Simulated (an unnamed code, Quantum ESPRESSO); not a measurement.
# 1T-TaSSe, 1 layer: response to a perpendicular field, part 2 of 6

How does 1T-TaSSe, 1 layer respond to a gate-like field without added charge?

Quantum ESPRESSO 7.5; plane-wave DFT, PBE, GBRV ultrasoft pseudopotentials; geometry and cross-check by the unnamed code with PAW datasets.

So far: The starting structure; Relaxation with the unnamed code.

### Step 3. Ground state: no field

The zero-field run is the reference. tefield and dipfield are on already, so that all runs share k-points and boundary.

Level of this step: plane-wave DFT, PBE, GBRV ultrasoft pseudopotentials (Quantum ESPRESSO 7.5).

Input file f0.in:

```
&control
  prefix = 'f0'
  outdir = './out'
  pseudo_dir = './pseudo'
  calculation = 'scf'
  tprnfor = .true.
  tefield = .true.
  dipfield = .true.
/
&system
  ibrav = 0
  nat = 3
  ntyp = 3
  ecutwfc = 40
  ecutrho = 200
  occupations = 'smearing'
  smearing = 'fd'
  degauss = 0.004
  edir = 3
  emaxpos = 0.97
  eopreg = 0.04
  eamp = 0.0
/
&electrons
  conv_thr = 1e-09
  mixing_beta = 0.4
  electron_maxstep = 120
  mixing_mode = 'plain'
/
ATOMIC_SPECIES
  Se  78.9710  se_pbe_v1.uspp.F.UPF
  Ta  180.9479  ta_pbe_v1.uspp.F.UPF
  S   32.0600  s_pbe_v1.4.uspp.F.UPF
CELL_PARAMETERS angstrom
  3.44261524062094 0.00000000000000 0.00000000000000
  -1.72130762031047 2.98139225383321 -0.00000000000000
  0.00000000000000 -0.00000000000000 20.62453841440000
ATOMIC_POSITIONS crystal
  Se  0.666666666667 0.333333333333 0.423085762222
  Ta  -0.000000000000 -0.000000000000 0.505136831914
  S   0.333333333333 0.666666666667 0.577144980564
K_POINTS automatic
  12 12 1 0 0 0
```

Started as:

```console
$ OMP_NUM_THREADS=1 mpirun -n 4 pw.x -nk 4 -in f0.in > f0.out
```

The program printed:

```text
Program PWSCF v.7.5 starts
[citation notice left out]

     Parallel version (MPI & OpenMP), running on       4 processor cores
     Number of MPI processes:                 4
     Threads/MPI process:                     1

     MPI processes distributed on     1 nodes
[...]
Current dimensions of program PWSCF are:
     Max number of different atomic species (ntypx) = 10
     Max number of k-points (npk) =  40000
     Max angular momentum in pseudopotentials (lmaxx) =  4
     Presently no symmetry can be used with electric field

     K-points division:     npool     =       4
     Subspace diagonalization in iterative solution of the eigenvalue problem:
     a serial algorithm will be used

     G-vector sticks info
     --------------------
     sticks:   dense  smooth     PW     G-vecs:    dense   smooth      PW
     Sum         583     463    151                68341    48751    9337

     Using Slab Decomposition

     bravais-lattice index     =            0
     lattice parameter (alat)  =       6.5056  a.u.
     unit-cell volume          =    1428.5270 (a.u.)^3
     number of atoms/cell      =            3
     number of atomic types    =            3
     number of electrons       =        25.00
     number of Kohn-Sham states=           17
     kinetic-energy cutoff     =      40.0000  Ry
     charge density cutoff     =     200.0000  Ry
     scf convergence threshold =      1.0E-09
     mixing beta               =       0.4000
     number of iterations used =            8  plain     mixing
     Exchange-correlation=  SLA  PW   PBX  PBC
                           (   1   4   3   4   0   0   0)

     celldm(1)=   6.505600  celldm(2)=   0.000000  celldm(3)=   0.000000
     celldm(4)=   0.000000  celldm(5)=   0.000000  celldm(6)=   0.000000

     crystal axes: (cart. coord. in units of alat)
               a(1) = (   1.000000   0.000000   0.000000 )
               a(2) = (  -0.500000   0.866025  -0.000000 )
               a(3) = (   0.000000  -0.000000   5.990951 )

     reciprocal axes: (cart. coord. in units 2 pi/alat)
               b(1) = (  1.000000  0.577350  0.000000 )
               b(2) = ( -0.000000  1.154701  0.000000 )
               b(3) = ( -0.000000  0.000000  0.166918 )

     PseudoPot. # 1 for Se read from file:
     ./pseudo/se_pbe_v1.uspp.F.UPF
     Pseudo is Ultrasoft + core correction, Zval =  6.0
     Generated by new atomic code, or converted to UPF format
     Using radial grid of  877 points,  6 beta functions with:
                l(1) =   0
                l(2) =   0
                l(3) =   1
                l(4) =   1
                l(5) =   2
                l(6) =   2
     Q(r) pseudized with  8 coefficients,  rinner =    1.300   1.300   1.300
                                                       1.300   1.300

     PseudoPot. # 2 for Ta read from file:
     ./pseudo/ta_pbe_v1.uspp.F.UPF
     Pseudo is Ultrasoft + core correction, Zval = 13.0
     Generated by new atomic code, or converted to UPF format
     Using radial grid of  921 points,  7 beta functions with:
                l(1) =   0
                l(2) =   0
                l(3) =   1
                l(4) =   1
                l(5) =   2
                l(6) =   2
                l(7) =   3
     Q(r) pseudized with  6 coefficients,  rinner =    1.300   1.300   1.300
                                                       1.300   1.300   1.300
                                                       1.300

     PseudoPot. # 3 for S  read from file:
     ./pseudo/s_pbe_v1.4.uspp.F.UPF
     Pseudo is Ultrasoft + core correction, Zval =  6.0
     Generated by new atomic code, or converted to UPF format
     Using radial grid of  907 points,  6 beta functions with:
                l(1) =   0
                l(2) =   0
                l(3) =   1
                l(4) =   1
                l(5) =   2
                l(6) =   2
     Q(r) pseudized with  8 coefficients,  rinner =    1.300   1.300   1.300
                                                       1.300   1.300

     atomic species   valence    mass     pseudopotential
     Se                6.00    78.97100     Se( 1.00)
     Ta               13.00   180.94790     Ta( 1.00)
     S                 6.00    32.06000     S ( 1.00)

     No symmetry found

   Cartesian axes

     site n.     atom                  positions (alat units)
         1        Se     tau(   1) = (   0.5000000   0.2886751   2.5346860  )
         2        Ta     tau(   2) = (   0.0000000  -0.0000000   3.0262499  )
         3        S      tau(   3) = (  -0.0000000   0.5773503   3.4576472  )

     number of k points=    74  Fermi-Dirac smearing, width (Ry)=  0.0040
                       cart. coord. in units 2pi/alat
        k(    1) = (   0.0000000   0.0000000   0.0000000), wk =   0.0138889
        k(    2) = (   0.0000000   0.0962250   0.0000000), wk =   0.0277778
        k(    3) = (   0.0000000   0.1924501   0.0000000), wk =   0.0277778
        k(    4) = (   0.0000000   0.2886751   0.0000000), wk =   0.0277778
        k(    5) = (   0.0000000   0.3849002   0.0000000), wk =   0.0277778
        k(    6) = (   0.0000000   0.4811252   0.0000000), wk =   0.0277778
        k(    7) = (   0.0000000  -0.5773503   0.0000000), wk =   0.0138889
        k(    8) = (   0.0833333   0.0481125   0.0000000), wk =   0.0277778
        k(    9) = (   0.0833333   0.1443376   0.0000000), wk =   0.0277778
        k(   10) = (   0.0833333   0.2405626   0.0000000), wk =   0.0277778
[...]
k(   74) = (  -0.5000000  -0.8660254   0.0000000), wk =   0.0138889

     Dense  grid:    68341 G-vectors     FFT dimensions: (  30,  30, 180)

     Smooth grid:    48751 G-vectors     FFT dimensions: (  27,  27, 160)

     Initial potential from superposition of free atoms

     starting charge      24.9988, renormalised to      25.0000

     negative rho (up, down):  9.292E-02 0.000E+00

     Adding external electric field

     Computed dipole along edir(3) :
        Dipole               -0.0000 Ry au,         -0.0000 Debye
        Dipole field         -0.0000 Ry au,

        Potential amp.        0.0000 Ry
        Total length         37.4157 bohr

     Starting wfcs are   21 randomized atomic wfcs

     Self-consistent Calculation

     iteration #  1     ecut=    40.00 Ry     beta= 0.40
[...]
Dipole field         -0.0013 Ry au,

        Potential amp.        0.1010 Ry
        Total length         37.4157 bohr

     total energy              =    -209.75795507 Ry
     estimated scf accuracy    <       0.12382408 Ry

     iteration #  2     ecut=    40.00 Ry     beta= 0.40
[...]
negative rho (up, down):  9.492E-02 0.000E+00

[...]
Dipole                0.0762 Ry au,          0.1938 Debye
[...]
total energy              =    -209.76164879 Ry
     estimated scf accuracy    <       0.08982478 Ry

     iteration #  3     ecut=    40.00 Ry     beta= 0.40
[...]
negative rho (up, down):  9.556E-02 0.000E+00

[...]
Dipole               -0.1034 Ry au,         -0.2627 Debye
[...]
total energy              =    -209.77204213 Ry
     estimated scf accuracy    <       0.06074559 Ry

     iteration #  4     ecut=    40.00 Ry     beta= 0.40
[...]
negative rho (up, down):  9.613E-02 0.000E+00

[...]
Dipole               -0.0423 Ry au,         -0.1076 Debye
[...]
total energy              =    -209.77868186 Ry
     estimated scf accuracy    <       0.02542056 Ry

     iteration #  5     ecut=    40.00 Ry     beta= 0.40
[...]
negative rho (up, down):  9.698E-02 0.000E+00

[...]
Dipole               -0.0401 Ry au,         -0.1020 Debye
[...]
total energy              =    -209.78101675 Ry
     estimated scf accuracy    <       0.00080292 Ry

     iteration #  6     ecut=    40.00 Ry     beta= 0.40
[...]
negative rho (up, down):  9.708E-02 0.000E+00

[...]
Dipole               -0.0451 Ry au,         -0.1145 Debye
[...]
total energy              =    -209.78111437 Ry
     estimated scf accuracy    <       0.00029910 Ry

     iteration #  7     ecut=    40.00 Ry     beta= 0.40
[...]
negative rho (up, down):  9.712E-02 0.000E+00

[...]
Dipole               -0.0430 Ry au,         -0.1092 Debye
[...]
total energy              =    -209.78116552 Ry
     estimated scf accuracy    <       0.00001302 Ry

     iteration #  8     ecut=    40.00 Ry     beta= 0.40
[...]
negative rho (up, down):  9.713E-02 0.000E+00

[...]
Dipole               -0.0435 Ry au,         -0.1105 Debye
[...]
total energy              =    -209.78117646 Ry
     estimated scf accuracy    <       0.00000338 Ry

     iteration #  9     ecut=    40.00 Ry     beta= 0.40
[...]
negative rho (up, down):  9.713E-02 0.000E+00

[...]
Dipole               -0.0437 Ry au,         -0.1111 Debye
[...]
total energy              =    -209.78117691 Ry
     estimated scf accuracy    <       0.00000031 Ry

     iteration # 10     ecut=    40.00 Ry     beta= 0.40
[...]
negative rho (up, down):  9.713E-02 0.000E+00

[...]
Dipole               -0.0437 Ry au,         -0.1110 Debye
[...]
total energy              =    -209.78117714 Ry
     estimated scf accuracy    <       0.00000009 Ry

     iteration # 11     ecut=    40.00 Ry     beta= 0.40
[...]
negative rho (up, down):  9.713E-02 0.000E+00

[...]
Dipole               -0.0436 Ry au,         -0.1109 Debye
[...]
total energy              =    -209.78117714 Ry
     estimated scf accuracy    <          8.6E-09 Ry

     iteration # 12     ecut=    40.00 Ry     beta= 0.40
[...]
negative rho (up, down):  9.713E-02 0.000E+00

[...]
Dipole               -0.0437 Ry au,         -0.1112 Debye
[...]
End of self-consistent calculation

          k = 0.0000 0.0000 0.0000 (  6211 PWs)   bands (ev):

   -69.3585 -35.7685 -35.7685 -35.7566 -15.0546 -13.7759  -6.4732  -4.0224
    -4.0224  -2.9951  -0.7888  -0.7888  -0.2865  -0.2865  -0.0636   3.5231
     3.5231

          k = 0.0000 0.0962 0.0000 (  6163 PWs)   bands (ev):

   -69.3579 -35.7827 -35.7717 -35.7537 -14.9608 -13.7559  -6.3574  -4.3561
    -3.9802  -2.7324  -1.6788  -1.2565  -0.2580   0.1977   0.3160   3.0994
     3.4792

          k = 0.0000 0.1925 0.0000 (  6135 PWs)   bands (ev):

   -69.3564 -35.8217 -35.7806 -35.7462 -14.6942 -13.6993  -6.0365  -4.8658
    -3.8920  -3.0520  -2.4058  -1.7784  -0.5047   0.7323   0.7601   2.6966
     3.4482

          k = 0.0000 0.2887 0.0000 (  6111 PWs)   bands (ev):

   -69.3543 -35.8748 -35.7930 -35.7357 -14.3047 -13.6119  -5.7035  -5.1615
    -4.2735  -3.8575  -2.4989  -2.0844  -0.8954   1.0861   1.1615   2.9042
     3.5540

          k = 0.0000 0.3849 0.0000 (  6084 PWs)   bands (ev):

   -69.3522 -35.9271 -35.8052 -35.7252 -13.9076 -13.4743  -6.0212  -5.2085
    -4.6654  -3.9316  -2.9018  -2.1605  -1.2147   1.4612   1.5188   3.5923
     3.7422

          k = 0.0000 0.4811 0.0000 (  6074 PWs)   bands (ev):

   -69.3506 -35.9649 -35.8143 -35.7177 -13.6937 -13.2408  -6.6583  -5.2612
    -4.4620  -4.0369  -3.1923  -2.1351  -1.3845   1.7166   2.0209   3.8887
     4.0265

[...]
the Fermi energy is    -0.3788 ev

!    total energy              =    -209.78117715 Ry
     estimated scf accuracy    <          6.5E-10 Ry
     smearing contrib. (-TS)   =      -0.00121055 Ry
     internal energy E=F+TS    =    -209.77996659 Ry

     The total energy is F=E-TS. E is the sum of the following terms:
     one-electron contribution =    -906.56576630 Ry
     hartree contribution      =     452.92695742 Ry
     xc contribution           =     -80.38555430 Ry
     ewald contribution        =     324.24437976 Ry
     electric field correction =       0.00001683 Ry

     convergence has been achieved in  12 iterations

     negative rho (up, down):  9.713E-02 0.000E+00

     Forces acting on atoms (cartesian axes, Ry/au):

     atom    1 type  1   force =     0.00000014   -0.00000004   -0.00010815
     atom    2 type  2   force =    -0.00000022   -0.00000002    0.00022351
     atom    3 type  3   force =     0.00000008    0.00000006   -0.00011536

     Total force =     0.000274     Total SCF correction =     0.000165
     SCF correction compared to forces is large: reduce conv_thr to get better values

[...]
=------------------------------------------------------------------------------=
   JOB DONE.
=------------------------------------------------------------------------------=
[key lines of the parts left out:]
Dipole field         -0.0004 Ry au,
```

This step gave:

```
free energy             : -2854.2183 eV
energy at zero smearing : -2854.2101 eV
Fermi energy            : -0.3788 eV
dipole along the normal : -0.02315 e·Å
```

The run needed 12 iterations to bring the estimated error under 1e-09 Ry; the largest force on any atom, held or free, is 0.01 eV/Å.

### Step 4. Potential by pp.x

plot_num = 11 writes the bare and Hartree potential. It leaves out exchange and correlation, which fade slowly, so it flattens close to the surface.

Input file f0.pot.in:

```
&inputpp
  prefix = 'f0'
  outdir = './out'
  filplot = 'f0.pot.dat'
  plot_num = 11
/
```

Started as:

```console
$ OMP_NUM_THREADS=1 mpirun -n 4 pp.x -in f0.pot.in > f0.pot.out
```

Numbers from this step:

```
work function of the upper face                                       : 5.009 eV
slope of the potential above                                          : 2.62e-5 eV/Å
upper vacuum line continued to the top atoms, over the Fermi level    : 5.009 eV
work function of the lower face                                       : 4.601 eV
slope of the potential below                                          : -2.58e-5 eV/Å
lower vacuum line continued to the bottom atoms, over the Fermi level : 4.601 eV
```

The vacuum is flat to 0.1 meV/Å, so its level is well defined. Inside the slab the curve depends on the local part of the pseudopotentials; only the vacuum level has a meaning of its own.

(Continued in part 3 of 6.)

[Logs are printed without paths, hosts, clocks, repeated set-up lines and the standing remarks that a program may print on its own settings, such as how far it seeks lower states.]

[Hosts, paths, dates, database ids (printed as entryN), source tags and the programs' standing remarks are cut or masked in the printed files.]

[Maps of the electrostatic potential energy from the unnamed code leave out the sawtooth potential of an applied field or a dipole correction, so their vacuum need not be flat; planar profiles and work functions include it.]
